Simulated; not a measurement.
## 1T-CrSe2 monolayer in a perpendicular field

What dipole does a perpendicular field induce in the 1T-CrSe2 monolayer? A positive field points along +c.

Program: an electronic-structure code. Level of theory: plane-wave DFT, PBE+U-D3(BJ), built-in PAW (set soft_1); PAW set soft_1, in the first sound run; inputs show where later runs differ. Results are calculated unless marked as measured.

Report form: the programs' logs are mostly left out.

**1. The structure**

The cell holds 3 atoms: 2 Se and 1 Cr. Cell: a = 3.210 Å, b = 3.210 Å, c = 37.569 Å, α = 90.0°, β = 90.0°, γ = 120.0°. Vacuum lies along c.

**2. Relaxing the slab**

The starting cell is a guess, so the in-plane lattice and the atoms are relaxed first, with the slab cut off from its images along the normal.

Input file input.yaml:

```yaml
crystal:
  lattice:
    - [3.21, 0.0, 0.0]
    - [-1.605, 2.7799415461, 0.0]
    - [0.0, 0.0, 37.5687251346]
  atoms:
    - { symbol: Se, position: [0.6666666667, 0.3333333333, 0.4564967254] }
    - { symbol: Cr, position: [0.0, 0.0, 0.5], spin: 3.0 }
    - { symbol: Se, position: [0.3333333333, 0.6666666667, 0.5435032746] }
  periodic: [true, true, false]
magnetization:
  spin_polarized: true
kpoints:
  mp_grid: { grid: [12, 12, 1] }
hamiltonian:
  xc: pbe
  dispersion: d3bj
  hubbard: { sites: [{ species: Cr, l: d, u_eff: 3.0 }] }
  pseudopotentials: { kind: paw, paw: { folder: soft_1 } }
scf:
  occupations: { method: fermi_dirac, width: 0.05 }
  convergence: { dr2_threshold: 1.0e-09 }
relax:
  f_tol: 0.004
  max_steps: 90
  cell: {}
output:
  write_potential: true
  write_density: true
  volumetric_format: npy
```

Command:

```bash
$ dft run input.yaml --threads 4 --pin off --max-ram 6144MiB --backend cpu --events-out ev --progress --plain --runs-dir out
```

Run time: 2.4 min. Hardware: 4 threads of Arm Neoverse V1, shared host; peak memory 1 GiB.

Step by step:

```
step  energy less that of the first step (eV)  largest force component (eV/Å)  volume (Å³)
   1                                   0.0000                          0.4242       335.25
   2                                  -0.1730                          0.0613       364.74
   3                                  -0.2526                          2.6329       377.53
   4                                   0.1006                          1.3356       413.01
   5                                  -0.2483                          0.7938       392.56
   6                                  -0.3415                          0.3857       385.92
   7                                  -0.3505                          0.3046       385.43
   8                                  -0.3488                          1.1078       381.26
   9                                  -0.3575                          0.1935       386.21
  10                                  -0.3613                          0.1011       386.10
  11                                  -0.3641                          0.0090       384.64
  12                                  -0.3646                          0.0940       382.86
  13                                  -0.3650                          0.0101       382.83
  14                                  -0.3650                          0.0032       382.60
 15*                                  -0.3674                          0.0044       382.60
  16                                  -0.3673                          0.0102       382.60
  17                                  -0.3674                          0.0026       382.60
  18                                  -0.3674                          0.0001       382.78
 19*                                  -0.3674                          0.0001       382.78
 19*                                  -0.3674                          0.0001       382.78
```

Relaxation steps marked * repeat the geometry before them on a plane-wave basis chosen anew for their cell, so energy and pressure can jump there. Relaxation steps 4, 5, 8, 16 were tried and not accepted.

Forces are held to the 12 operations that the run works with; a distortion that breaks them can't arise in this run.

```
cell as run  before  after  change
      a (Å)   3.210  3.430  +6.9 %
      b (Å)   3.210  3.430  +6.9 %
```

The atoms that moved most (Å, along periodic axes as changes of fractional coordinates times the final cell, across vacuum about the mean position):

```
atom     dx     dy      dz  length
 Se3  0.000  0.000  -0.055   0.055
 Se1  0.000  0.000   0.055   0.055
```

Final coordinates:

```cif
data_structure
_symmetry_space_group_name_H-M 'P 1'
_symmetry_Int_Tables_number 1
_cell_length_a 3.4300
_cell_length_b 3.4300
_cell_length_c 37.5687
_cell_angle_alpha 90.000
_cell_angle_beta 90.000
_cell_angle_gamma 120.000
_cell_volume 382.78
loop_
_atom_site_label
_atom_site_type_symbol
_atom_site_fract_x
_atom_site_fract_y
_atom_site_fract_z
_atom_site_occupancy
Se1 Se 0.66667 0.33333 0.45797 1
Cr2 Cr 0.00000 0.00000 0.50000 1
Se3 Se 0.33333 0.66667 0.54203 1
```

This step gave:

```yaml
energy_at_zero_smearing: -14316.1312 eV
total_moment: 2.554 μB
site_moments: -0.2638, 2.988, -0.2638 μB
```

Site moment by atom:

```
atom  site moment (μB)
 Se1             -0.26
 Cr2              2.99
 Se3             -0.26
```

The lattice constant a goes from 3.210 to 3.430 Å.

**3. Atoms held, field 0**

A sawtooth potential applies the field, turning back in the middle of the vacuum. With the dipole correction the typed value is the field outside the slab. The induced dipole is small, so the SCF threshold is tight.

The cell differs from the one that the last finished run ended in (c 37.569 → 21.158 Å).

Input file input.yaml:

```yaml
crystal:
  lattice:
    - [3.4299980338, 0.0, 0.0]
    - [-1.7149990169, 2.9704654322, 0.0]
    - [0.0, 0.0, 21.1581974096]
  atoms:
    - { symbol: Se, position: [0.6666666667, 0.3333333333, 0.4253670493], spin: -0.26 }
    - { symbol: Cr, position: [0.0, 0.0, 0.5], spin: 2.99 }
    - { symbol: Se, position: [0.3333333333, 0.6666666667, 0.5746329507], spin: -0.26 }
magnetization:
  spin_polarized: true
kpoints:
  mp_grid: { grid: [18, 18, 1] }
  band_path:
    path: [[0, 0, 0], [0.5, 0, 0], [0.33333333, 0.33333333, 0], [0, 0, 0]]
    npoints: 16
hamiltonian:
  xc: pbe
  dispersion: d3bj
  hubbard: { sites: [{ species: Cr, l: d, u_eff: 3.0 }] }
  pseudopotentials: { kind: paw, paw: { folder: soft_1 } }
scf:
  occupations: { method: fermi_dirac, width: 0.02585 }
  convergence: { dr2_threshold: 1.0e-10 }
efield:
  axis: 3
  dipole_correction: true
  ramp_position: 0.97
  ramp_width: 0.06
  amplitude: 0
output:
  dos: { projected: true, e_range: [-6, 5] }
  bader: true
  write_potential: true
  write_density: true
  volumetric_format: npy
  elf: true
```

Wall time 33 s (4 threads); peak memory 0.89 GiB.

This step gave:

```
energy at zero smearing   : -14316.1350 eV
total moment              : 2.543 μB
site moments              : -0.2672, 2.988, -0.2672 μB
work function, upper face : 5.998 eV
dipole along the normal   : -1.19e-7 e·Å
```

Running mean over a fixed 2.8 Å (it still follows the layers) of the planar mean; the ramp of the sawtooth is left out. Electron's electrostatic potential energy less the Fermi level against z:

```
z (Å)  electron's electrostatic potential energy less the Fermi level (eV)
 2.94                                                                 6.00
 3.38                                                                 6.00
 3.82                                                                 6.00
 4.11                                                                 6.00
 4.55                                                                 6.00
 5.00                                                                 6.00
 5.44                                                                 5.99
 5.88                                                                 5.96
 6.17                                                                 5.92
 6.61                                                                 5.69
 7.05                                                                 4.89
 7.49                                                                 3.66
 7.93                                                                 2.36
 8.38                                                                0.876
 8.67                                                               -0.194
 9.11                                                                -2.04
 9.55                                                                -3.67
 9.99                                                                -4.35
10.43                                                                -4.61
10.73                                                                -4.61
11.17                                                                -4.35
11.61                                                                -3.67
12.05                                                                -2.04
12.49                                                               -0.194
12.78                                                                0.876
13.22                                                                 2.36
13.66                                                                 3.66
14.11                                                                 4.89
14.55                                                                 5.69
14.99                                                                 5.92
15.28                                                                 5.96
15.72                                                                 5.99
16.16                                                                 6.00
16.60                                                                 6.00
17.04                                                                 6.00
17.34                                                                 6.00
17.78                                                                 6.00
18.22                                                                 6.00
```

The density of states has structure finer than the step of the table below, so its rows give means over 0.25 eV, whole bins alone (the curve runs from -6 to 1.99 eV). Peaks (eV: height): total -3.240: 10.2, -2.440: 14.5, -2.200: 5.76, -1.670: 6.67, -1.120: 5.33, -0.820: 7.29, -0.540: 6.40; up -3.240: 8.87, -2.440: 14.0, -2.200: 4.10, -1.670: 4.59, -1.120: 3.13, -0.820: 5.08, -0.430: 3.55; down -3.410: 2.10, -3.160: 2.13, -2.280: 2.45, -1.450: 2.13, -1.040: 2.70, -0.600: 2.66, -0.540: 4.61.

Density of states against energy, zero at the Fermi level; means over each step; values in states/eV a cell:

```
energy (eV)  total     up     down
      -5.50      0      0        0
      -5.25  0.107  0.107        0
      -5.00  0.481  0.481        0
      -4.75  0.660  0.660        0
      -4.50   1.11  0.893    0.220
      -4.25   1.43  0.942    0.485
      -4.00   2.12   1.53    0.583
      -3.75   3.24   1.69     1.55
      -3.50   3.18   1.46     1.72
      -3.25   4.01   2.38     1.63
      -3.00   1.06  0.461    0.600
      -2.75  0.791  0.411    0.380
      -2.50   3.36   2.92    0.439
      -2.25   4.39   2.73     1.66
      -2.00   3.71   2.44     1.26
      -1.75   4.22   2.73     1.48
      -1.50   4.19   2.28     1.91
      -1.25   3.95   1.71     2.23
      -1.00   3.31   1.02     2.29
      -0.75   4.19   2.08     2.11
      -0.50   3.75   2.13     1.61
      -0.25   1.96   1.48    0.483
       0.00   1.31  0.944    0.364
       0.25   1.01  0.715    0.294
       0.50  0.801  0.561    0.240
       0.75  0.620  0.420    0.199
       1.00  0.506  0.339    0.167
       1.25  0.312  0.302  0.00978
       1.50  0.241  0.241        0
       1.75   1.01   1.01        0
```

Projected DOS per atom over height of the atomic layer and energy from the Fermi level. Layers: Se Cr Se from below.

Ten even steps from '_' (0.00 states/eV) to '@' (1.78 states/eV), each cell a mean:
```
..--..
______
..__..
..__..
::__::
::..::
++--++
%%++%%
**##**
##%%##
**@@**
**@@**
--**--
......
**%%**
##==##
--==--
::::::
......
______
______
______
```
Columns: height of the atomic layer (Å) from 9 to 12.2; rows upwards: energy from the Fermi level (eV) from -5.96 to 1.96.

Projected DOS per atom, spin up over height of the atomic layer and energy from the Fermi level. Layers: Se Cr Se from below.

Ten even steps from '_' (0.00 states/eV) to '@' (1.59 states/eV), each cell a mean:
```
::--::
______
______
..__..
..__..
::..::
==--==
--==--
..++..
::##::
--@@--
--@@--
::##::
__..__
::##::
--==--
::==::
..::..
......
______
______
______
```
Columns: height of the atomic layer (Å) from 9 to 12.2; rows upwards: energy from the Fermi level (eV) from -5.96 to 1.96.

Projected DOS per atom, spin down over height of the atomic layer and energy from the Fermi level. Layers: Se Cr Se from below.

Ten even steps from '0' (0.00 states/eV) to '9' (0.91 states/eV), each cell a mean:
```
000
000
000
101
101
101
303
939
949
939
626
727
202
202
727
818
313
101
000
000
000
000
```
Columns: height of the atomic layer (Å) from 9 to 12.2; rows upwards: energy from the Fermi level (eV) from -5.96 to 1.96.

Deep bands are left out, so band numbers here count from the lowest band kept and differ from the log's. The electronic bands at the labelled points (eV, zero at the Fermi level; # counts the bands kept):

```
  point  up #6  up #7  up #8  up #9  down #3  down #4  down #5  down #6
      Γ  -1.39  -0.92   1.53   1.53    -0.57    -0.57     1.17     1.17
halfway  -1.70  -0.59  -0.18   0.87    -1.95    -0.78    -0.74     0.13
      M  -1.38  -1.25  -0.88  -0.25    -1.62    -1.48    -1.05    -0.48
halfway  -1.85  -1.10  -0.76  -0.49    -1.89    -1.69    -1.48    -1.41
      K  -2.13  -1.34  -0.62  -0.62    -3.26    -2.51    -1.42    -1.42
halfway  -1.66  -0.74  -0.19   0.34    -2.20    -1.12    -0.89    -0.50
      Γ  -1.39  -0.92   1.53   1.53    -0.57    -0.57     1.17     1.17
```

Spin density in the ca plane at fractional y = 0.000, with atoms of Cr within 0.2 Å of it.

Ten even steps from '0' (0.0 e/Å³) to '9' (4.0 e/Å³), each cell a mean:
```
00000000000000000000000375100000000000000000
00000000000000000000000011000000000000000000
00000000000000000000000000000000000000000000
00000000000000000000000000000000000000000000
00000000000000000000000000000000000000000000
00000000000000000000000000000000000000000000
00000000000000000000000000000000000000000000
00000000000000000000000142000000000000000000
00000000000000000000001497200000000000000000
```
Columns run along c (16.0 Å, from fractional 0.08 to 0.84 of the cell), rows up along a (3.4 Å). Atoms in or near the plane, at fractional coordinates: Cr at (0.50, 0.00).

Electrostatic potential energy in the ca plane at fractional y = 0.000, with atoms of Cr within 0.2 Å of it. With pseudopotentials it is smooth inside the atoms' cores, unlike the true potential.

Ten even steps from '0' (-26 eV) to '9' (4 eV), each cell a mean:
```
99999999999999999999872000068999999999999999
99999999999999999999885100378899999999999999
99999999999999999988777766777789999999999999
99999999999999999986668888876678999999999999
99999999999999999986568888875578999999999999
99999999999999999987778877877789999999999999
99999999999999999998887423678899999999999999
99999999999999999999874000168999999999999999
99999999999999999999871000058999999999999999
```
Columns run along c (16.0 Å, from fractional 0.08 to 0.84 of the cell; values clipped at the 3rd and 97th percentile), rows up along a (3.4 Å). Atoms in or near the plane, at fractional coordinates: Cr at (0.50, 0.00).

ELF in the ca plane at fractional y = 0.000, with atoms of Cr within 0.2 Å of it. It is the smooth field of the valence electrons, not physical close to the nuclei.

Values, 5 rows by 16 columns, each cell a mean:
```
0.00 0.00 0.00 0.00 0.00 0.01 0.10 0.23 0.43 0.42 0.23 0.09 0.01 0.00 0.00 0.00
0.00 0.00 0.00 0.00 0.00 0.10 0.48 0.63 0.30 0.31 0.63 0.48 0.10 0.00 0.00 0.00
0.00 0.00 0.00 0.00 0.01 0.19 0.66 0.71 0.40 0.41 0.71 0.65 0.18 0.01 0.00 0.00
0.00 0.00 0.00 0.00 0.00 0.06 0.36 0.53 0.27 0.28 0.54 0.35 0.06 0.00 0.00 0.00
0.00 0.00 0.00 0.00 0.00 0.01 0.05 0.16 0.53 0.52 0.16 0.05 0.01 0.00 0.00 0.00
```
Columns run along c (16.0 Å, from fractional 0.08 to 0.84 of the cell), rows up along a (3.4 Å). Atoms in or near the plane, at fractional coordinates: Cr at (0.50, 0.00).

The work function of the upper face is 6.00 eV.

**4. Atoms held, field 0.03 V/Å**

input.yaml: that of step 3 with these lines changed.

```diff
@@ -29,6 +29,4 @@
   ramp_width: 0.06
-  amplitude: 0
+  amplitude: 0.03
 output:
-  dos: { projected: true, e_range: [-6, 5] }
-  bader: true
   write_potential: true
@@ -36,2 +34 @@
   volumetric_format: npy
-  elf: true
```

Elapsed: 27 s, on 4 threads; peak memory 0.89 GiB; 1.7 min of CPU time.

The dipole is 0.00913 e·Å.

**5. Atoms held, field -0.03 V/Å**

input.yaml: that of step 4 with these lines changed.

```diff
@@ -29,3 +29,3 @@
   ramp_width: 0.06
-  amplitude: 0.03
+  amplitude: -0.03
 output:
```

The job ended after 27 s (4 threads; peak memory 0.9 GiB; 1.7 min of CPU time).

The dipole is -0.00913 e·Å.

**6. Atoms held, field 0.15 V/Å**

input.yaml: that of step 5 with these lines changed.

```diff
@@ -27,5 +27,5 @@
   dipole_correction: true
-  ramp_position: 0.97
-  ramp_width: 0.06
-  amplitude: -0.03
+  ramp_position: 0.948
+  ramp_width: 0.104
+  amplitude: 0.15
 output:
```

Wall time 27 s (4 threads); peak memory 0.89 GiB.

The dipole is 0.0457 e·Å.

**7. Atoms held, field 0.25 V/Å**

input.yaml: that of step 6 with these lines changed.

```diff
@@ -29,3 +29,3 @@
   ramp_width: 0.104
-  amplitude: 0.15
+  amplitude: 0.25
 output:
```

It took 28 s on 4 threads; peak memory 0.89 GiB.

The dipole is 0.0761 e·Å.

**8. Atoms held, field -0.25 V/Å**

input.yaml: that of step 7 with these lines changed.

```diff
@@ -29,4 +29,6 @@
   ramp_width: 0.104
-  amplitude: 0.25
+  amplitude: -0.25
 output:
+  dos: { projected: true, e_range: [-6, 5] }
+  bader: true
   write_potential: true
@@ -34 +36,2 @@
   volumetric_format: npy
+  elf: true
```

The job ended after 33 s (4 threads; peak memory 0.89 GiB).

The dipole is -0.0761 e·Å.

(Continued in part 2 of 2.)

[Logs are printed without paths, hosts, clocks, repeated set-up lines and the standing remarks that a program may print on its own settings, such as how far it seeks lower states.]

[Hosts, paths, dates, database ids (printed as entryN), source tags and the programs' standing remarks are cut or masked in the printed files.]

[Maps of the electrostatic potential energy from the program leave out the sawtooth potential of an applied field or a dipole correction, so their vacuum need not be flat; planar profiles and work functions include it.]

[The density of states shown here was stored with 400 of the rows of the run's finer table, so its peaks can read low, often by over a quarter, or be missed, and its means over a window can be off by a tenth or more.]
